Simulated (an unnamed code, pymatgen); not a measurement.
# CoAg₂PbS₄: calculated diffraction lines

Space group I-42m (no. 121), a = 5.8205 Å, c = 11.1310 Å.

| site | atom | x | y | z |
| --- | --- | --- | --- | --- |
| 2b | Pb | 1/2 | 1/2 | 0 |
| 4d | Ag | 1/2 | 0 | 1/4 |
| 2a | Co | 0 | 0 | 0 |
| 8i | S | 0.2915 | 0.7085 | 0.3789 |

The structure is made up (other elements in a known structure type) and was relaxed with DFT (PBE) in that symmetry; it need not be stable.

Predict the lines for Mo Kα (mean) X-rays, λ = 0.71073 Å, 0° to 30° (the 25 strongest lines), with no thermal factor.

| 2θ (°) | d (Å) | I | hkl |
| --- | --- | --- | --- |
| 7.322 | 5.5655 | 0.6 | 002 |
| 7.901 | 5.1579 | 12.9 | 101 |
| 9.906 | 4.1158 | 0.7 | 110 |
| 12.329 | 3.3092 | 100.0 | 112 |
| 13.044 | 3.1287 | 9.0 | 103 |
| 14.027 | 2.9103 | 19.8 | 200 |
| 14.674 | 2.7827 | 8.1 | 004 |
| 16.119 | 2.5346 | 11.3 | 211 |
| 19.200 | 2.1309 | 4.5 | 213 |
| 19.681 | 2.0793 | 3.4 | 105 |
| 19.888 | 2.0579 | 19.3 | 220 |
| 20.354 | 2.0113 | 37.9 | 204 |
| 21.430 | 1.9114 | 4.0 | 301 |
| 23.466 | 1.7475 | 34.6 | 312 |
| 23.857 | 1.7193 | 0.6 | 303 |
| 24.250 | 1.6918 | 2.2 | 215 |
| 24.258 | 1.6913 | 16.1 | 116 |
| 24.805 | 1.6546 | 9.5 | 224 |
| 25.704 | 1.5976 | 1.1 | 321 |
| 26.769 | 1.5352 | 0.5 | 314 |
| 26.791 | 1.5339 | 0.8 | 107 |
| 27.781 | 1.4803 | 3.5 | 323 |
| 28.271 | 1.4551 | 6.1 | 400 |
| 29.399 | 1.4005 | 1.8 | 411 |
| 29.595 | 1.3914 | 3.2 | 008 |

The strongest lines are 112 at 12.33°, 204 at 20.35° and 312 at 23.47°. Calculated with pymatgen: kinematic powder X-ray diffraction, neutral independent atoms without anomalous dispersion, Lorentz-polarisation factor of an unpolarised beam without monochromator.

Intensity goes as |F|² × multiplicity × Lorentz-polarisation factor, with F = Σ f exp(−B s²) × Σ exp 2πi(hx + ky + lz) over the elements, s = sin θ/λ (f in electrons):

| hkl | s (Å⁻¹) | Pb: f·T × phase sum | Ag: f·T × phase sum | Co: f·T × phase sum | S: f·T × phase sum | abs F | m | LP | I |
| --- | --- | --- | --- | --- | --- | --- | --- | --- | --- |
| 112 | 0.151 | 73.57 × (2.00) | 41.10 × (4.00) | 22.87 × (2.00) | 12.55 × (0.03-7.46i) | 369.7 | 8 | 170.5 | 100.0 |
| 312 | 0.286 | 62.69 × (2.00) | 33.11 × (4.00) | 18.12 × (2.00) | 9.26 × (-0.07+5.48i) | 297.8 | 16 | 45.5 | 34.6 |
| 200 | 0.172 | 71.87 × (2.00) | 39.88 × (4.00) | 22.12 × (2.00) | 11.91 × (-6.94) | 264.9 | 4 | 131.2 | 19.8 |

For 112, |F| is 81 % of what all atoms in phase would give; for 200 it is 60 %.

Give the powder pattern for neutrons of λ = 1.494 Å, 2θ from 10° to 60° (the 25 strongest lines; no thermal factor).

```
2θ (°)   d (Å)      I  hkl
15.427  5.5655    0.0  002
16.654  5.1579    8.1  101
20.914  4.1158    0.1  110
26.092  3.3092  100.0  112
27.626  3.1287   10.3  103
29.746  2.9103   11.1  200
31.143  2.7827    4.1  004
34.281  2.5346   16.1  211
37.815  2.3053    0.1  114
41.042  2.1309    5.7  213
42.109  2.0793    5.2  105
42.569  2.0579   31.1  220
43.605  2.0113   64.4  204
45.538  1.9302    0.4  222
46.011  1.9114    8.4  301
47.888  1.8406    0.2  310
50.613  1.7475   54.9  312
51.504  1.7193    0.1  303
52.403  1.6918    3.0  215
52.422  1.6913   28.0  116
53.676  1.6546    9.3  224
55.754  1.5976    0.8  321
57.046  1.5644    0.1  206
58.233  1.5352    0.4  314
58.285  1.5339    1.0  107
```

The strongest lines are 112 at 26.09°, 204 at 43.60° and 312 at 50.61°. Calculated with pymatgen: kinematic powder neutron diffraction, constant wavelength, bound coherent scattering lengths of natural elements, Lorentz factor 1/(sin² θ cos θ), nuclear scattering alone.

Intensity goes as |F|² × multiplicity × Lorentz factor, with F = Σ b exp(−B s²) × Σ exp 2πi(hx + ky + lz) over the elements, s = sin θ/λ (b in fm):

| hkl | s (Å⁻¹) | Pb: b·T × phase sum | Ag: b·T × phase sum | Co: b·T × phase sum | S: b·T × phase sum | abs F | m | L | I |
| --- | --- | --- | --- | --- | --- | --- | --- | --- | --- |
| 112 | 0.151 | 9.40 × (2.00) | 5.92 × (4.00) | 2.49 × (2.00) | 2.85 × (0.03-7.46i) | 52.1 | 8 | 20.1 | 100.0 |
| 004 | 0.180 | 9.40 × (2.00) | 5.92 × (4.00) | 2.49 × (2.00) | 2.85 × (-7.96) | 24.8 | 2 | 14.4 | 4.1 |
| 105 | 0.240 | 9.40 × (-2.00) | 5.92 × (0.00) | 2.49 × (2.00) | 2.85 × (-1.63) | 18.5 | 8 | 8.3 | 5.2 |

For 112, |F| is 74 % of what all atoms in phase would give; for 105 it is 26 %.

Scattering powers: Pb Z = 82, b = 9.405 fm, Ag Z = 47, b = 5.922 fm, Co Z = 27, b = 2.49 fm and S Z = 16, b = 2.847 fm.

What the underlying runs cost (CoAg2PbS4), all on 4 threads of Intel Xeon Platinum 8581C at 2.30GHz (Emerald Rapids), shared host:

| program | run | level | atoms | k-mesh | cutoff | wall time |
| --- | --- | --- | --- | --- | --- | --- |
| pymatgen | X-ray powder pattern | – | – | – | – | 0.98 s |
| pymatgen | neutron powder pattern | – | – | – | – | 0.99 s |
| unnamed code | cell relaxation | PBE, spin-polarised | 8 | 7×7×7 | 420 eV | 1.9 min |

[Logs are printed without paths, hosts, clocks, repeated set-up lines and the standing remarks that a program may print on its own settings, such as how far it seeks lower states.]

[A formula made up here can match a known compound.]
